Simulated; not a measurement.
# Thickness series of a HfB2/Be2C/NbC junction, part 3 of 6

Wanted: T(E), the conductance and its decay constant for HfB2/Be2C/NbC. The lower electrode is HfB2 AlB2(0001), the upper one NbC rock salt(111); the barrier is Be2C fluorite(111) (whole trilayers). In the first transport cell, after relaxation, the nearest pair of electrode and barrier is Hf–Be at 2.64 Å, at a slant, at the lower face and Nb–Be at 2.68 Å, at a slant, at the upper one. All share a net of side 3.106 Å, which strains the lower electrode by -1.4 %, the upper one by -2.4 % and the barrier by +1.4 %, against typed lattice constants near PBE's. The first steps treat the bulk electrodes alone.

PBE DFT, plane waves, PAW files (the session's first sound run).

So far. Step 4 (Relaxation): The largest force component on a free atom ends at 0.012 eV/Å. The work functions of the outer faces are 6.03 and 6.75 eV.

## (5) Transmission over a wide range of energy

This step: PBE DFT, plane waves, PAW files; ballistic transmission by layer matching between semi-infinite leads.

System of this step: HfB2/Be2C/NbC. The cell holds 46 atoms: 8 Hf, 14 B, 6 Be, 10 C and 8 Nb. Its edges and angles: a = 3.106 Å, b = 3.106 Å, c = 66.814 Å, α = 90.0°, β = 90.0°, γ = 120.0°. Regions: left electrode, 22 atoms (8 Hf and 14 B); barrier, 9 atoms (6 Be and 3 C); right electrode, 15 atoms (8 Nb and 7 C). Vacuum lies along c.

The relaxed core is set between ideal electrode layers (this cell holds 9 atomic planes between the electrodes; where that differs from the relaxed slab, whole periods were copied in or cut out without a new relaxation), which the solver continues as semi-infinite leads. A wide energy window on a coarse mesh (12×12) shows where the Fermi level lies against the barrier's bands; the projected density of states shows how far the metals' states reach in.

Contents of input.yaml:

```yaml
crystal:
  lattice:
    - [3.106, 0.0, 0.0]
    - [-1.553, 2.6898749042, 0.0]
    - [0.0, 0.0, 66.8143480946]
  atoms:
    - { symbol: Hf, position: [0.0, 0.0, 0.1047679159] }
    - { symbol: B, position: [0.33333333, 0.66666667, 0.1310436604] }
    - { symbol: B, position: [0.66666667, 0.33333333, 0.1310436604] }
    - { symbol: Hf, position: [0.0, 0.0, 0.1573194049] }
    - { symbol: B, position: [0.33333333, 0.66666667, 0.1835951494] }
    - { symbol: B, position: [0.66666667, 0.33333333, 0.1835951494] }
    - { symbol: Hf, position: [0.0, 0.0, 0.2098708939] }
    - { symbol: B, position: [0.33333333, 0.66666667, 0.2361466384] }
    - { symbol: B, position: [0.66666667, 0.33333333, 0.2361466384] }
    - { symbol: Hf, position: [0.0, 0.0, 0.2624223829] }
    - { symbol: B, position: [0.33333333, 0.66666667, 0.2886981274] }
    - { symbol: B, position: [0.66666667, 0.33333333, 0.2886981274] }
    - { symbol: Hf, position: [0.0, 0.0, 0.3149738719] }
    - { symbol: B, position: [0.33333333, 0.66666667, 0.3412496164] }
    - { symbol: B, position: [0.66666667, 0.33333333, 0.3412496164] }
    - { symbol: Hf, position: [0.0, 0.0, 0.3675253609] }
    - { symbol: B, position: [0.33333333, 0.66666667, 0.3938011054] }
    - { symbol: B, position: [0.66666667, 0.33333333, 0.3938011054] }
    - { symbol: Hf, position: [0.0, 0.0, 0.4200768499] }
    - { symbol: B, position: [0.33333333, 0.66666667, 0.4463525944] }
    - { symbol: B, position: [0.66666667, 0.33333333, 0.4463525944] }
    - { symbol: Hf, position: [0.0, 0.0, 0.4724956197] }
    - { symbol: Be, position: [0.33333333, 0.66666667, 0.5014739902] }
    - { symbol: C, position: [0.66666667, 0.33333333, 0.508732922] }
    - { symbol: Be, position: [0.0, 0.0, 0.5183820027] }
    - { symbol: Be, position: [0.66666667, 0.33333333, 0.5375297101] }
    - { symbol: C, position: [0.0, 0.0, 0.5465238567] }
    - { symbol: Be, position: [0.33333333, 0.66666667, 0.555907035] }
    - { symbol: Be, position: [0.0, 0.0, 0.5754441676] }
    - { symbol: C, position: [0.33333333, 0.66666667, 0.5840803668] }
    - { symbol: Be, position: [0.66666667, 0.33333333, 0.5928544379] }
    - { symbol: Nb, position: [0.0, 0.0, 0.622670785] }
    - { symbol: C, position: [0.33333333, 0.66666667, 0.6395419961] }
    - { symbol: Nb, position: [0.66666667, 0.33333333, 0.6592104644] }
    - { symbol: C, position: [0.0, 0.0, 0.6788789327] }
    - { symbol: Nb, position: [0.33333333, 0.66666667, 0.698547401] }
    - { symbol: C, position: [0.66666667, 0.33333333, 0.7182158693] }
    - { symbol: Nb, position: [0.0, 0.0, 0.7378843377] }
    - { symbol: C, position: [0.33333333, 0.66666667, 0.757552806] }
    - { symbol: Nb, position: [0.66666667, 0.33333333, 0.7772212743] }
    - { symbol: C, position: [0.0, 0.0, 0.7968897426] }
    - { symbol: Nb, position: [0.33333333, 0.66666667, 0.8165582109] }
    - { symbol: C, position: [0.66666667, 0.33333333, 0.8362266792] }
    - { symbol: Nb, position: [0.0, 0.0, 0.8558951475] }
    - { symbol: C, position: [0.33333333, 0.66666667, 0.8755636158] }
    - { symbol: Nb, position: [0.66666667, 0.33333333, 0.8952320841] }
kpoints:
  mp_grid: { grid: [12, 12, 1] }
scf:
  occupations: { method: fermi_dirac, width: 0.1 }
  max_iter: 150
hamiltonian:
  xc: pbe
output:
  transmission:
    kmesh: [12, 12]
    e_range: [-2.5, 2.5]
    de: 0.1
    leads: [[9, 12], [38, 40]]
  dos: { projected: true, e_range: [-6, 5], de: 0.05 }
  write_potential: true
  write_density: true
  volumetric_format: npy
  elf: true
```

Launch:

```console
> dft run input.yaml --threads 4 --pin off --max-ram 10240MiB --backend cpu --events-out ev --progress --plain --runs-dir out
```

Numbers of over 12 decimals in the logs are rounded to 6 here.

What it wrote:

```text
[...]
Crystal: 46 atoms, lattice volume = 558.217 Å³
Basis set: ecut = 420 eV, 10855 PW (Γ)
Bands: 249, of which v1, the nominal top of the filled ones, is band 203 counted from 1 (202 counted from 0)
Symmetry: 6 space group operations
[...]
k-points: 19 of 144 (time reversal used)
[...]
SCF iter   1: F=—  HF=-167465.578432 eV  |F-HF|=—  |Δ(HF+E_count)|=         —  Δρ=1.16e-2  dr2=2.55e2  ethr=1.77e-3  ⟨swp⟩=9.8  Hψ=24656  notcnv=0  defer=84
[...]
SCF iter  12: F=-167464.745447 eV  HF=-167464.745447 eV  |F-HF|=6.00e-8  |Δ(HF+E_count)|=   1.66e-8  Δρ=1.32e-6  dr2=7.00e-8  ethr=2.46e-11  ⟨swp⟩=15.7  Hψ=16769  notcnv=0
SCF 1 converged in 12 iterations: F = -167464.745447 eV  dr2 = 7.00e-8
[...]
transmission: 109 of 1083 steps passed
transmission: 217 of 1083 steps passed
[...]
transmission: 1083 of 1083 steps passed
WARN: The output density's exchange-correlation potential varies sharply where the density is thin. Do not read a vacuum level from v_tot or v_xc, or from such a field of the output density. On a cell that repeats whose density bears no net charge and no dipole along the vacuum's axis use v_es (v_loc + v_h of the components); under efield.dipole_correction with no amplitude use v_es + v_field, which holds any externa [...]
SCF converged after 12 iterations
Free energy (F): -167464.745447 eV
[...]
Internal energy: -167464.360909 eV  (E = F + TS)
E sigma→0 (E₀):  -167464.553178 eV
Entropy (-TS):   -0.384538 eV (-8.360 meV/atom)
Fermi energy:    14.660530 eV
[...]
--- Band table (eV; the first three rows and the last of 19) ---
  k-point 0: bands = [... 199 lower, 14.3857, 14.3857, 14.6108, 14.8323, 14.8862, 14.8862, 15.1363, 15.1363, ... 42 higher]
  k-point 1: bands = [... 199 lower, 14.2417, 14.5509, 14.6000, 14.6148, 14.9660, 15.0049, 15.0975, 15.1104, ... 42 higher]
  k-point 2: bands = [... 199 lower, 14.0276, 14.0863, 14.2175, 14.3413, 14.4818, 14.5110, 14.8416, 14.8682, ... 42 higher]
  k-point 18: bands = [... 199 lower, 14.6490, 14.8381, 14.8381, 15.5052, 15.6137, 15.6839, 15.7227, 15.7373, ... 42 higher]
--- Transmission ---
  basis      : 73 plane waves across, 57 finite elements along
  points     : 19, standing for a mesh of 12 x 12
  energies   : 51 from -2.500000 to 2.500000 eV about the Fermi level, 0.100000 eV apart; the leads are filled to 0.000000 eV, and channels, transmission and decay are at 0.000000 eV
  crystal 0  : Hf1B2, at the sites [9, 12], period 3.5112 Å, over 25.75 Å; its Hamiltonian steps by up to 41.8 meV: too much for a lead, lay more layers or, if its atoms are ordered, name the step of that order
    offset         : up to 0.0000 Å between an atom of the period and one for which it stands
    channels       : 3.402778e-1 a spin
    conductance    : none, the energies end too early or step too widely for 300 K: set another output.transmission.e_range or a lower de, or, where they end at an eighth of basis.ecutwfc, a higher one
    slowest decay  : 0.0998 /Å at (0.2500, 0.1667)
  crystal 1  : Nb1C1, at the sites [38, 40], period 2.6283 Å, over 18.40 Å; its Hamiltonian steps by up to 30.1 meV: too much for a lead, lay more layers or, if its atoms are ordered, name the step of that order
[...]
channels       : 1.250000e0 a spin
[...]
slowest decay  : 0.3595 /Å at (0.3333, 0.3333)
  junction   : crystal 0 to crystal 1, 19.47 to 49.17 Å
    transmission   : 8.733189e-3 a spin
[...]
```

The job ended after 5 min (4 threads of Arm Neoverse V1, shared host; peak memory 4.7 GiB; 20 min of CPU time).

This step gave:

- free energy: -167464.7454 eV
- Fermi energy: 14.66 eV
- level to which the leads are filled: 0 eV from the Fermi level
- transmission at the Fermi level (a spin, zone mean): 0.008733
- channels of the lower lead: 0.3403
- channels of the upper lead: 1.25
- potential step in the lower lead: 41.8 meV
- potential step in the upper lead: 30.1 meV

One spin. The transmission, zone mean by energy, zero at the Fermi level:

| energy (eV) | transmission, zone mean |
| --- | --- |
| -2.50 | 0.0497 |
| -2.30 | 0.0297 |
| -2.20 | 0.00773 |
| -2.00 | 0.00665 |
| -1.80 | 9.7e-4 |
| -1.60 | 0.00244 |
| -1.50 | 0.00722 |
| -1.30 | 0.0190 |
| -1.10 | 0.0403 |
| -1.00 | 0.131 |
| -0.90 | 0.0701 |
| -0.80 | 0.0366 |
| -0.60 | 0.0109 |
| -0.40 | 0.00496 |
| -0.30 | 0.00896 |
| -0.20 | 0.0361 |
| -0.10 | 0.0115 |
| 0.00 | 0.00873 |
| 0.10 | 0.00883 |
| 0.30 | 0.0101 |
| 0.40 | 0.0118 |
| 0.60 | 0.0476 |
| 0.80 | 0.0477 |
| 0.90 | 0.0718 |
| 1.10 | 0.0655 |
| 1.30 | 0.0994 |
| 1.50 | 0.184 |
| 1.60 | 0.261 |
| 1.80 | 0.248 |
| 2.00 | 0.274 |
| 2.20 | 0.231 |
| 2.30 | 0.196 |
| 2.50 | 0.128 |

One spin. Open channels, zone mean against energy, zero at the Fermi level:

| energy (eV) | lower lead | upper lead |
| --- | --- | --- |
| -2.50 | 0.729 | 0.583 |
| -2.30 | 0.729 | 0.542 |
| -2.00 | 0.938 | 0.5 |
| -1.80 | 0.812 | 0.292 |
| -1.50 | 0.521 | 0.451 |
| -1.30 | 0.646 | 0.514 |
| -1.10 | 0.646 | 0.604 |
| -0.80 | 0.424 | 0.938 |
| -0.60 | 0.215 | 0.965 |
| -0.40 | 0.215 | 0.972 |
| -0.10 | 0.340 | 1.25 |
| 0.00 | 0.340 | 1.25 |
| 0.10 | 0.340 | 1.25 |
| 0.40 | 0.507 | 1.39 |
| 0.60 | 0.604 | 1.35 |
| 0.80 | 0.688 | 1.43 |
| 1.10 | 1.03 | 1.72 |
| 1.30 | 1.24 | 1.81 |
| 1.50 | 1.41 | 1.56 |
| 1.80 | 1.73 | 1.97 |
| 2.00 | 1.68 | 2.08 |
| 2.30 | 1.74 | 1.71 |
| 2.50 | 1.70 | 1.48 |

Transmission over k1 and k2. At 0.0000 eV from the Fermi level.

Ten even steps from '_' (0.000) to '@' (0.116):
```
________________..____..
..______________..______
________________________
..________@@________....
________@@----@@________
__________--__--________
__________@@----@@______
......________@@________
________________________
..______..______________
__..____..______________
____..__..______..__..__
```
Columns: k1 (b1) from -0.5 to 0.417; rows upwards: k2 (b2) from -0.5 to 0.417.

Open channels of the lower lead over k1 and k2. At 0.0000 eV from the Fermi level.

Ten even steps from '0' (0.00) to '9' (2.00):
```
000000005005
500090005000
000000000000
509009009055
000095590000
000005550000
000009559000
555090090090
000000000000
500050009000
050050000000
005050005050
```
Columns: k1 (b1) from -0.5 to 0.417; rows upwards: k2 (b2) from -0.5 to 0.417.

Open channels of the upper lead over k1 and k2. At 0.0000 eV from the Fermi level.

Values, 12 rows by 12 columns:
```
1.00 1.00 1.00 2.00 2.00 1.00 1.00 1.00 1.00 1.00 1.00 1.00
1.00 1.00 1.00 1.00 1.00 1.00 1.00 1.00 1.00 1.00 0.00 1.00
2.00 2.00 1.00 1.00 1.00 1.00 1.00 1.00 2.00 2.00 1.00 1.00
1.00 2.00 1.00 1.00 2.00 2.00 2.00 1.00 1.00 2.00 1.00 1.00
1.00 1.00 1.00 1.00 2.00 2.00 2.00 2.00 1.00 1.00 1.00 1.00
1.00 1.00 1.00 1.00 2.00 2.00 3.00 2.00 2.00 1.00 1.00 1.00
1.00 1.00 1.00 1.00 1.00 2.00 2.00 2.00 2.00 1.00 1.00 1.00
1.00 1.00 1.00 2.00 1.00 1.00 2.00 2.00 2.00 1.00 1.00 2.00
2.00 1.00 1.00 2.00 2.00 1.00 1.00 1.00 1.00 1.00 1.00 2.00
1.00 1.00 0.00 1.00 1.00 1.00 1.00 1.00 1.00 1.00 1.00 1.00
1.00 1.00 1.00 1.00 1.00 1.00 1.00 1.00 2.00 2.00 1.00 1.00
1.00 1.00 1.00 2.00 1.00 1.00 1.00 1.00 1.00 2.00 1.00 1.00
```
Columns: k1 (b1) from -0.5 to 0.417; rows upwards: k2 (b2) from -0.5 to 0.417.

Projected DOS an atom over height of the atomic layer and energy from the Fermi level. Layers: Hf B2 Hf B2 Hf B2 Hf B2 Hf B2 Hf B2 Hf B2 Hf Be C Be Be C Be Be C Be Nb C Nb C Nb C Nb C Nb C Nb C Nb C Nb; projections on atoms miss part of the total, and the computed bands can run out at the top of the range; a column is the mean of 3 neighbouring layers, the last of those left over.

Ten even steps from '0' (0.02 states/eV) to '9' (1.71 states/eV), each cell a mean:
```
2121200010001
2131300011111
2232300021112
3232300056966
4232400053435
4121300064636
3121300053537
2121200032324
1010200032323
2000100022223
4000200021214
1010000031114
1010100010112
3121200011111
3221300020000
2333300001111
2222212122222
3444311133335
2222221289997
1212221276665
1212111133332
0111111122221
```
Columns: height of the atomic layer (Å) from 8.76 to 58.5 (not evenly spaced); rows upwards: energy from the Fermi level (eV) from -6 to 5.

Valence density in the ca plane at fractional y = 0.000, with atoms of Hf and Be and C and Nb within 0.2 Å of it. It is the smooth field of the valence electrons, not physical close to the nuclei.

Ten steps, logarithmic in the rise over the least value, from '0' (0 e/Å³) to '9' (31 e/Å³), each cell a mean:
```
00014798620002589741000000123333210000000256
11112465311111356420001110012222100111000134
11111111111111112100011110001111000111100011
12211000112221100000112210000000000122100000
12211010111211111000011110000110000111100001
11111233211111133210011110011221100111100013
00013687410001478630000100112332110010000145
00014899620002699851000000123333210000000256
```
Columns run along c (16.0 Å, from fractional 0.39 to 0.62 of the cell), rows up along a (3.1 Å). Atoms in or near the plane, at fractional coordinates: Hf at (0.42, 0.00), Hf at (0.47, 0.00), Be at (0.52, 0.00), C at (0.55, 0.00), Be at (0.58, 0.00), Nb at (0.62, 0.00).

Electrostatic potential energy in the ca plane at fractional y = 0.000, with atoms of Hf and Be and C and Nb within 0.2 Å of it. With pseudopotentials it is smooth inside the atoms' cores, unlike the true potential.

Ten even steps from '0' (-26 eV) to '9' (19 eV), each cell a mean:
```
99999999999999986200016888610003788740000588
99999999999999997521257888741136888863114688
99999999999999998876678888876678888887667888
99999999999999999988888778888888877888888887
99999999999999999887888878888788877888778887
99999999999999998753468888864457888875446788
99999999999999987300037888620014788851002588
99999999999999986101016888500102788740100478
```
Columns run along c (16.0 Å, from fractional 0.00 to 0.24 of the cell; values clipped at the 3rd and 97th percentile), rows up along a (3.1 Å). Atoms in or near the plane, at fractional coordinates: Hf at (0.10, 0.00), Hf at (0.16, 0.00), Hf at (0.21, 0.00).

ELF in the ca plane at fractional y = 0.000, with atoms of Hf and Be and C and Nb within 0.2 Å of it. It is the smooth field of the valence electrons, not physical close to the nuclei.

Ten even steps from '0' (0.00) to '9' (0.82), each cell a mean:
```
21232003896379710022212886852222588469732221
12456533689998533665321478633421258997311343
24689853368875346898632222246522224652222366
56899863224542247999754433578524421221343478
45799863246653247999644322367523322432332478
13578743579997435786431255335421236874211355
11344213798799621344212798842322379788522232
20121003994069810012113863861222596149842211
```
Columns run along c (16.0 Å, from fractional 0.49 to 0.73 of the cell), rows up along a (3.1 Å). Atoms in or near the plane, at fractional coordinates: Be at (0.52, 0.00), C at (0.55, 0.00), Be at (0.58, 0.00), Nb at (0.62, 0.00), C at (0.68, 0.00).

At the Fermi level the transmission is 0.0087, as a zone mean for one spin on this coarse mesh. At the Fermi level the layers of this cell's barrier hold from 0.0045 to 0.61 states an eV and atom. In the worse lead the potential repeats within 42 meV, which the program flags as too much for a lead, so G carries that doubt.

[end of part 3 of 6]

[Logs are printed without paths, hosts, clocks, repeated set-up lines and the standing remarks that a program may print on its own settings, such as how far it seeks lower states.]

[Hosts, paths, dates, database ids (printed as entryN), source tags and the programs' standing remarks are cut or masked in the printed files.]
